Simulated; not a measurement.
## I(V) of Ag(111) + 1 ML C (hollow) / vacuum / Ag(111)

Aim: the current through Ag(111) + 1 ML C (hollow) / vacuum / Ag(111) against voltage, with the density solved under bias.

Program: an electronic-structure code. Level of theory: plane-wave DFT, PBE, PAW files; relaxation of a short slab with its outermost layers held, in the first sound run; inputs show where later runs differ. Results are calculated unless marked as measured.

## (1) Starting point

The cell holds 9 atoms: 8 Ag and 1 C. Cell: a = 2.889 Å, b = 2.889 Å, c = 35.612 Å, α = 90.0°, β = 90.0°, γ = 120.0°. It derives from Ag. Vacuum lies along c.

## (2) Relaxation of a short slab

The distances at the junction aren't known in advance. A short slab of four layers a side finds them cheaply; its lowest layers are held, and so are the top ones, which fixes the distance between the electrodes.

input.yaml reads:

```yaml
crystal:
  lattice:
    - [2.8893797293, 0.0, 0.0]
    - [-1.4446898646, 2.5022762467, 0.0]
    - [0.0, 0.0, 35.6117250285]
  atoms:
    - { symbol: Ag, position: [0.0, 0.0, 0.1684838349] }
    - { symbol: Ag, position: [0.3333333333, 0.6666666667, 0.234730799] }
    - { symbol: Ag, position: [0.6666666667, 0.3333333333, 0.3009777631] }
    - { symbol: Ag, position: [0.0, 0.0, 0.3672247272] }
    - { symbol: C, position: [0.6666666667, 0.3333333333, 0.4081301596] }
    - { symbol: Ag, position: [0.0, 0.0, 0.5485333553] }
    - { symbol: Ag, position: [0.3333333333, 0.6666666667, 0.6147803194] }
    - { symbol: Ag, position: [0.6666666667, 0.3333333333, 0.6810272835] }
    - { symbol: Ag, position: [0.0, 0.0, 0.7472742477] }
kpoints:
  mp_grid: { grid: [10, 10, 1] }
hamiltonian:
  xc: pbe
scf:
  occupations: { method: fermi_dirac, width: 0.1 }
relax:
  f_tol: 0.03
  max_steps: 80
  constraints: [{ sites: [0, 1, 8, 7] }]
output:
  write_potential: true
  write_density: true
  volumetric_format: npy
```

The run is started by

```console
$ dft run input.yaml --threads 4 --pin off --max-ram 15360MiB --backend cpu --events-out ev --progress --plain --runs-dir out
```

Numbers of over 12 decimals in the logs are rounded to 6 here.

The program printed:

```text
Engine: dft, aarch64-unknown-linux-gnu
Pseudopotentials: kind: paw
Pseudopotential: Ag, paw, valence charge 19, recommended cutoff 420 eV (normal), Ag.paw
Pseudopotential: C, paw, valence charge 4, recommended cutoff 420 eV (normal), C.paw
Functional definition: PBE
  parameter kappa = 0.804
  parameter beta = 0.066725
  exchange = pbe_x(kappa = kappa, mu = beta*pi^2/3)
  correlation = pbe_c(beta = beta)
Crystal: 9 atoms, lattice volume = 257.474 Å³
Basis set: ecut = 420 eV, 5051 PW (Γ), exchange–correlation on 40×40×480 points (8 copies of the dense FFT grid, shifted against one another)
Bands: 94, of which v1, the nominal top of the filled ones, is band 78 counted from 1 (77 counted from 0)
Symmetry: 6 space group operations
Space group: P3m1 (ITA 156), of the structure as read, at distance tolerance 6.4e-5 Å
k-points: 14 of 100 (time reversal used)
Non-local potential: Ag, projectors of the file, l = 0: 3, l = 1: 2, l = 2: 2, l = 3: 1
Non-local potential: C, projectors of the file, l = 0: 2, l = 1: 2, l = 2: 1
PAW form: soft (Blöchl's): semilocal exchange-correlation on the pseudo side does not see the compensation charge
PAW one-centre angular grid: Ag, 590 points (default); XC on 64 Gauss nodes
PAW one-centre angular grid: C, 110 points (default); XC on 64 Gauss nodes
Initial density: superposition of atomic densities (neutral atoms: chi_scale 0, normalization atom), corrected by the library's trained network
Initial wavefunctions: pseudopotential atomic-orbital guess
Functional: x = pbe(κ = 0.804, μ = 0.219515), c = pbe(β = 0.066725)
SCF iter   1: F=—  HF=-60969.729889 eV  |F-HF|=—  |Δ(HF+E_count)|=         —  Δρ=1.70e-2  dr2=4.85e1  ethr=1.77e-3  ⟨swp⟩=6.1  Hψ=5056  notcnv=0  defer=40
preconditioner: auto → LDOS  [metal: Δε(μ)=0.079 eV  Ē_g=9.304 eV  σ=0.100 eV  W_gap=0.19  n_scr=28 (ndim 8)  ℏωp=22.2 eV  f_vac=0.399  D(μ)=2.22/eV (n_scr^D=14)  β→1.0]
SCF iter   2: F=—  HF=-60969.066686 eV  |F-HF|=—  |Δ(HF+E_count)|=   6.63e-1  Δρ=8.51e-3  dr2=1.29e1  ethr=1.77e-3  ⟨swp⟩=2.0  Hψ=1645  notcnv=0  defer=59
SCF iter   3: F=—  HF=-60968.893793 eV  |F-HF|=—  |Δ(HF+E_count)|=   1.73e-1  Δρ=3.39e-3  dr2=5.93e-1  ethr=1.77e-3  ⟨swp⟩=2.0  Hψ=1634  notcnv=0  defer=41
SCF iter   4: F=—  HF=-60968.880541 eV  |F-HF|=—  |Δ(HF+E_count)|=   1.33e-2  Δρ=2.56e-3  dr2=3.48e-1  ethr=3.80e-4  ⟨swp⟩=2.0  Hψ=1383  notcnv=0  defer=43
SCF iter   5: F=—  HF=-60968.875427 eV  |F-HF|=—  |Δ(HF+E_count)|=   5.11e-3  Δρ=1.12e-3  dr2=7.70e-2  ethr=2.23e-4  ⟨swp⟩=1.5  Hψ=1531  notcnv=0  defer=48
SCF iter   6: F=—  HF=-60968.874199 eV  |F-HF|=—  |Δ(HF+E_count)|=   1.23e-3  Δρ=2.49e-4  dr2=4.63e-3  ethr=4.94e-5  ⟨swp⟩=1.0  Hψ=1258  notcnv=0  defer=48
SCF iter   7: F=—  HF=-60968.874458 eV  |F-HF|=—  |Δ(HF+E_count)|=   2.58e-4  Δρ=9.01e-5  dr2=1.61e-4  ethr=2.97e-6  ⟨swp⟩=1.0  Hψ=1276  notcnv=0  defer=48
SCF iter   8: F=—  HF=-60968.874462 eV  |F-HF|=—  |Δ(HF+E_count)|=   4.29e-6  Δρ=3.56e-5  dr2=2.54e-5  ethr=1.03e-7  ⟨swp⟩=1.5  Hψ=1308  notcnv=0  defer=48
SCF iter   9: F=-60968.874458 eV  HF=-60968.874461 eV  |F-HF|=3.31e-6  |Δ(HF+E_count)|=   5.37e-7  Δρ=1.63e-5  dr2=3.41e-6  ethr=1.44e-8  ⟨swp⟩=10.9  Hψ=9720  notcnv=0
SCF 1 converged in 9 iterations: F = -60968.874458 eV  dr2 = 3.41e-6
  greatest PAW one-centre occupation: 1.001 electrons in one spin orbital (limit 2), on the Ag atom at site 3 (counted from 0), in its partial waves of l = 0
relax step   1: F+E_penalty+E_count = -60968.87445812 eV  Δ(F+E_penalty+E_count) = +0.000e0 eV  max|allowed force component| = 3.896e-1 eV/Å  Δτ_max = 0.0000 Å  (9 SCF iters, dr2 threshold 2.25e-5 eV, accepted)
Initial density: handed on by an earlier stage of this run
Initial wavefunctions: those handed on with the density
iter 1 solved again at ethr=5.77e-4 eV; its pass at ethr=3.10e-3 eV (dr2=9.00e-1 eV) is discarded
SCF iter   1: F=—  HF=-60968.955154 eV  |F-HF|=—  |Δ(HF+E_count)|=         —  Δρ=9.36e-3  dr2=8.87e-1  ethr=5.77e-4  ⟨swp⟩=1.0  Hψ=4772  notcnv=0  defer=52
preconditioner: auto → LDOS  [metal: Δε(μ)=0.050 eV  Ē_g=9.249 eV  σ=0.100 eV  W_gap=0.12  n_scr=28 (ndim 8)  ℏωp=22.2 eV  f_vac=0.391  D(μ)=4.99/eV (n_scr^D=20)  β→1.0]
SCF iter   2: F=—  HF=-60968.935920 eV  |F-HF|=—  |Δ(HF+E_count)|=   1.92e-2  Δρ=5.31e-3  dr2=1.92e-1  ethr=5.69e-4  ⟨swp⟩=2.2  Hψ=2299  notcnv=0  defer=52
SCF iter   3: F=—  HF=-60968.908827 eV  |F-HF|=—  |Δ(HF+E_count)|=   2.71e-2  Δρ=1.34e-3  dr2=6.53e-3  ethr=1.23e-4  ⟨swp⟩=2.0  Hψ=2632  notcnv=0  defer=54
SCF iter   4: F=—  HF=-60968.907582 eV  |F-HF|=—  |Δ(HF+E_count)|=   1.25e-3  Δρ=3.72e-4  dr2=1.07e-3  ethr=4.18e-6  ⟨swp⟩=2.9  Hψ=2625  notcnv=0  defer=54
SCF iter   5: F=—  HF=-60968.907504 eV  |F-HF|=—  |Δ(HF+E_count)|=   7.84e-5  Δρ=1.62e-4  dr2=3.16e-4  ethr=6.87e-7  ⟨swp⟩=2.0  Hψ=1822  notcnv=0  defer=54
SCF iter   6: F=—  HF=-60968.907489 eV  |F-HF|=—  |Δ(HF+E_count)|=   1.43e-5  Δρ=4.70e-5  dr2=2.05e-5  ethr=2.03e-7  ⟨swp⟩=1.9  Hψ=1543  notcnv=0  defer=54
SCF iter   7: F=-60968.907486 eV  HF=-60968.907489 eV  |F-HF|=3.01e-6  |Δ(HF+E_count)|=   6.42e-7  Δρ=2.08e-5  dr2=4.07e-6  ethr=6.08e-9  ⟨swp⟩=10.9  Hψ=9870  notcnv=0
SCF 2 converged in 7 iterations: F = -60968.907486 eV  dr2 = 4.07e-6
relax step   2: F+E_penalty+E_count = -60968.90748576 eV  Δ(F+E_penalty+E_count) = -3.303e-2 eV  max|allowed force component| = 1.219e-1 eV/Å  Δτ_max = 0.1930 Å  (7 SCF iters, dr2 threshold 9.49e-6 eV, accepted)
SCF iter   1: F=—  HF=-60968.909428 eV  |F-HF|=—  |Δ(HF+E_count)|=         —  Δρ=6.05e-4  dr2=2.46e-3  ethr=5.50e-5  ⟨swp⟩=3.3  Hψ=2608  notcnv=0  defer=58
preconditioner: auto → LDOS  [metal: Δε(μ)=0.017 eV  Ē_g=9.229 eV  σ=0.100 eV  W_gap=0.04  n_scr=28 (ndim 8)  ℏωp=22.2 eV  f_vac=0.392  D(μ)=5.01/eV (n_scr^D=20)  β→1.0]
SCF iter   2: F=—  HF=-60968.909297 eV  |F-HF|=—  |Δ(HF+E_count)|=   1.32e-4  Δρ=3.61e-4  dr2=9.68e-4  ethr=1.58e-6  ⟨swp⟩=2.0  Hψ=2229  notcnv=0  defer=58
SCF iter   3: F=—  HF=-60968.909227 eV  |F-HF|=—  |Δ(HF+E_count)|=   6.94e-5  Δρ=1.33e-4  dr2=9.49e-5  ethr=6.21e-7  ⟨swp⟩=2.0  Hψ=1973  notcnv=0  defer=58
SCF iter   4: F=—  HF=-60968.909384 eV  |F-HF|=—  |Δ(HF+E_count)|=   1.57e-4  Δρ=4.40e-5  dr2=1.49e-5  ethr=6.09e-8  ⟨swp⟩=2.0  Hψ=1888  notcnv=0  defer=58
SCF iter   5: F=—  HF=-60968.909383 eV  |F-HF|=—  |Δ(HF+E_count)|=   1.23e-6  Δρ=1.49e-5  dr2=2.80e-6  ethr=9.57e-9  ⟨swp⟩=2.0  Hψ=1903  notcnv=0  defer=58
SCF iter   6: F=-60968.909383 eV  HF=-60968.909383 eV  |F-HF|=8.40e-8  |Δ(HF+E_count)|=   5.95e-8  Δρ=4.62e-6  dr2=1.33e-7  ethr=5.95e-10  ⟨swp⟩=10.0  Hψ=9122  notcnv=0
SCF 3 converged in 6 iterations: F = -60968.909383 eV  dr2 = 1.33e-7
relax step   3: F+E_penalty+E_count = -60968.90938283 eV  Δ(F+E_penalty+E_count) = -1.897e-3 eV  max|allowed force component| = 3.329e-2 eV/Å  Δτ_max = 0.0283 Å  (6 SCF iters, dr2 threshold 9.28e-7 eV, accepted)
SCF iter   1: F=—  HF=-60968.909346 eV  |F-HF|=—  |Δ(HF+E_count)|=         —  Δρ=2.47e-4  dr2=2.81e-4  ethr=4.41e-7  ⟨swp⟩=2.9  Hψ=2670  notcnv=0  defer=58
preconditioner: auto → LDOS  [metal: Δε(μ)=0.018 eV  Ē_g=9.232 eV  σ=0.100 eV  W_gap=0.04  n_scr=28 (ndim 8)  ℏωp=22.2 eV  f_vac=0.392  D(μ)=5.02/eV (n_scr^D=20)  β→1.0]
SCF iter   2: F=—  HF=-60968.909302 eV  |F-HF|=—  |Δ(HF+E_count)|=   4.40e-5  Δρ=1.30e-4  dr2=1.02e-4  ethr=1.80e-7  ⟨swp⟩=2.0  Hψ=2496  notcnv=0  defer=58
SCF iter   3: F=—  HF=-60968.909290 eV  |F-HF|=—  |Δ(HF+E_count)|=   1.22e-5  Δρ=7.84e-5  dr2=2.73e-5  ethr=6.57e-8  ⟨swp⟩=2.0  Hψ=2348  notcnv=0  defer=58
SCF iter   4: F=—  HF=-60968.909480 eV  |F-HF|=—  |Δ(HF+E_count)|=   1.90e-4  Δρ=3.01e-5  dr2=3.75e-6  ethr=1.75e-8  ⟨swp⟩=2.2  Hψ=2231  notcnv=0  defer=58
SCF iter   5: F=—  HF=-60968.909479 eV  |F-HF|=—  |Δ(HF+E_count)|=   6.72e-7  Δρ=7.18e-6  dr2=4.32e-7  ethr=2.40e-9  ⟨swp⟩=2.0  Hψ=1910  notcnv=0  defer=58
SCF iter   6: F=-60968.909479 eV  HF=-60968.909479 eV  |F-HF|=1.31e-8  |Δ(HF+E_count)|=   6.73e-9  Δρ=1.89e-6  dr2=1.89e-8  ethr=6.41e-11  ⟨swp⟩=9.5  Hψ=8566  notcnv=0
SCF 4 converged in 6 iterations: F = -60968.909479 eV  dr2 = 1.89e-8
relax step   4: F+E_penalty+E_count = -60968.90947920 eV  Δ(F+E_penalty+E_count) = -9.637e-5 eV  max|allowed force component| = 1.236e-2 eV/Å  Δτ_max = 0.0040 Å  (6 SCF iters, accepted)
NSCF: frozen V_eff on 14 k-points
the band table was solved once a step of the walk had ended and its energy, with any forces and stress, was formed, with the checks that follow a solve (6447 applications of the Hamiltonian). They found nothing against the state; the energy, forces and stress were not computed again (output.eigenvalues in the input reference)
WARN: The output density's exchange-correlation potential varies sharply where the density is thin. Do not read a vacuum level from v_tot or v_xc, or from such a field of the output density. On a cell that repeats whose density bears no net charge and no dipole along the vacuum's axis use v_es (v_loc + v_h of the components); under efield.dipole_correction with no amplitude use v_es + v_field, which holds any externa [...]
SCF converged after 6 iterations
Free energy (F): -60968.909479 eV
Harris-Foulkes:  -60968.909479 eV  (|F-HF|=1.31e-8)
Internal energy: -60968.754020 eV  (E = F + TS)
E sigma→0 (E₀):  -60968.831750 eV
Entropy (-TS):   -0.155459 eV (-17.273 meV/atom)
Fermi energy:    7.491346 eV
--- Per-component energies (eV) ---
  E_band       = -3371.023757
  E_kinetic    = 4293.265493
  E_local      = -203818.759021  (includes V_loc(G=0)·N_el)
  E_nonlocal   = 667.970821
  E_hartree    = 100357.085068
  E_xc         = -1522.321469
  E_vxc        = -1932.252602  (∫ρ·V_xc dr)
  E_paw        = -31312.762937  (= ΣΔE_a)
  E_vpaw       = -3295.411379  (= ΣTr[D̂ρ^β])
  E_aug_tail   = 0.002606  (compensation charges beyond the density's cutoff)
  E_ewald      = 70366.765419
  E_smearing   = -0.155459  (= −TS)
  E_closure    = -0.000000  (closes the sum)
  Σ components = -60968.909479   (vs F -60968.909479, Δ=0.00e0)
--- Forces (eV/Å), atoms counted from 1 ---
  atom   1  Ag     0.00000000     0.00000000    -0.19395974
  atom   2  Ag    -0.00000000     0.00000000     0.23952198
  atom   3  Ag    -0.00000000    -0.00000000    -0.00255334
  atom   4  Ag     0.00000000    -0.00000000     0.01235714
  atom   5  C     -0.00000000    -0.00000000    -0.01100735
  atom   6  Ag     0.00000000     0.00000000     0.00203369
  atom   7  Ag     0.00000000     0.00000000    -0.00122452
  atom   8  Ag     0.00000000    -0.00000000    -0.18458804
  atom   9  Ag    -0.00000000    -0.00000000     0.13941860
  max |Σ_I F_I| component: 1.57e-6 eV/Å
--- Band table (eV; the first three rows and the last of 14) ---
  k-point 0: bands = [... 74 lower, 4.2895, 4.3713, 4.3713, 4.4167, 4.4167, 6.3212, 6.6011, 7.3238, ... 12 higher]
  k-point 1: bands = [... 74 lower, 4.1774, 4.3775, 4.4250, 4.8169, 4.9925, 6.6061, 6.9311, 7.8269, ... 12 higher]
  k-point 2: bands = [... 74 lower, 4.2986, 4.3890, 4.4421, 5.5457, 5.7062, 7.2146, 7.7420, 8.7430, ... 12 higher]
  k-point 13: bands = [... 74 lower, 7.1385, 8.4611, 9.3592, 9.4801, 10.2147, 10.6109, 11.4984, 11.9135, ... 12 higher]
--- Relaxed structure (4 steps of the walk, 4 accepted, 0 SCFs on fresh bases) ---
  F+E_penalty+E_count = -60968.90947920 eV   max|allowed force component| = 1.236e-2 eV/Å
  atoms:
    - { symbol: Ag, position: [-2.8783559898078175e-17, -1.6447748512725933e-17, 0.1684838349] }
    - { symbol: Ag, position: [0.333333, 0.666667, 0.234730799] }
    - { symbol: Ag, position: [0.666667, 0.333333, 0.303125] }
    - { symbol: Ag, position: [-4.1606781684836185e-17, -1.6447748512873857e-17, 0.372847] }
    - { symbol: C, position: [0.666667, 0.333333, 0.413271] }
    - { symbol: Ag, position: [-2.2320558674455866e-17, -1.6447748512651373e-17, 0.545699] }
    - { symbol: Ag, position: [0.333333, 0.666667, 0.613723] }
    - { symbol: Ag, position: [0.666667, 0.333333, 0.6810272835] }
    - { symbol: Ag, position: [-2.8783559898078175e-17, -1.6447748512725933e-17, 0.747274] }
```

Elapsed: 26 s, on 4 threads of Arm Neoverse V2, shared host; peak memory 0.89 GiB; 99 s of CPU time.

The steps of the relaxation:

```csv
step,energy less that of the first step (eV),largest force component (eV/Å)
1,0.0000,0.3896
2,-0.0330,0.1219
3,-0.0349,0.0333
4,-0.0350,0.0124
```

The run keeps the 6 symmetry operations that it works with, so distortions that break them were not tested.

The atoms that moved most (Å):

```csv
atom,dx,dy,dz,length
Ag4,0.000,0.000,0.200,0.200
C5,0.000,0.000,0.183,0.183
Ag6,0.000,0.000,-0.101,0.101
Ag3,0.000,0.000,0.076,0.076
Ag7,0.000,0.000,-0.038,0.038
```

Final coordinates:

```cif
data_structure
_symmetry_space_group_name_H-M 'P 1'
_symmetry_Int_Tables_number 1
_cell_length_a 2.8894
_cell_length_b 2.8894
_cell_length_c 35.6117
_cell_angle_alpha 90.000
_cell_angle_beta 90.000
_cell_angle_gamma 120.000
_cell_volume 257.47
loop_
_atom_site_label
_atom_site_type_symbol
_atom_site_fract_x
_atom_site_fract_y
_atom_site_fract_z
_atom_site_occupancy
Ag1 Ag 0.00000 0.00000 0.16848 1
Ag2 Ag 0.33333 0.66667 0.23473 1
Ag3 Ag 0.66667 0.33333 0.30312 1
Ag4 Ag 0.00000 0.00000 0.37285 1
C5 C 0.66667 0.33333 0.41327 1
Ag6 Ag 0.00000 0.00000 0.54570 1
Ag7 Ag 0.33333 0.66667 0.61372 1
Ag8 Ag 0.66667 0.33333 0.68103 1
Ag9 Ag 0.00000 0.00000 0.74727 1
```

Numbers from this step:

```
free energy             : -60968.9095 eV
energy at zero smearing : -60968.8317 eV
Fermi energy            : 7.491 eV
```

The largest force component on a free atom ends at 0.012 eV/Å, under the tolerance of 0.03, after 4 steps.

[end of part 1 of 2]

[Logs are printed without paths, hosts, clocks, repeated set-up lines and the standing remarks that a program may print on its own settings, such as how far it seeks lower states.]

[Hosts, paths, dates, database ids (printed as entryN), source tags and the programs' standing remarks are cut or masked in the printed files.]
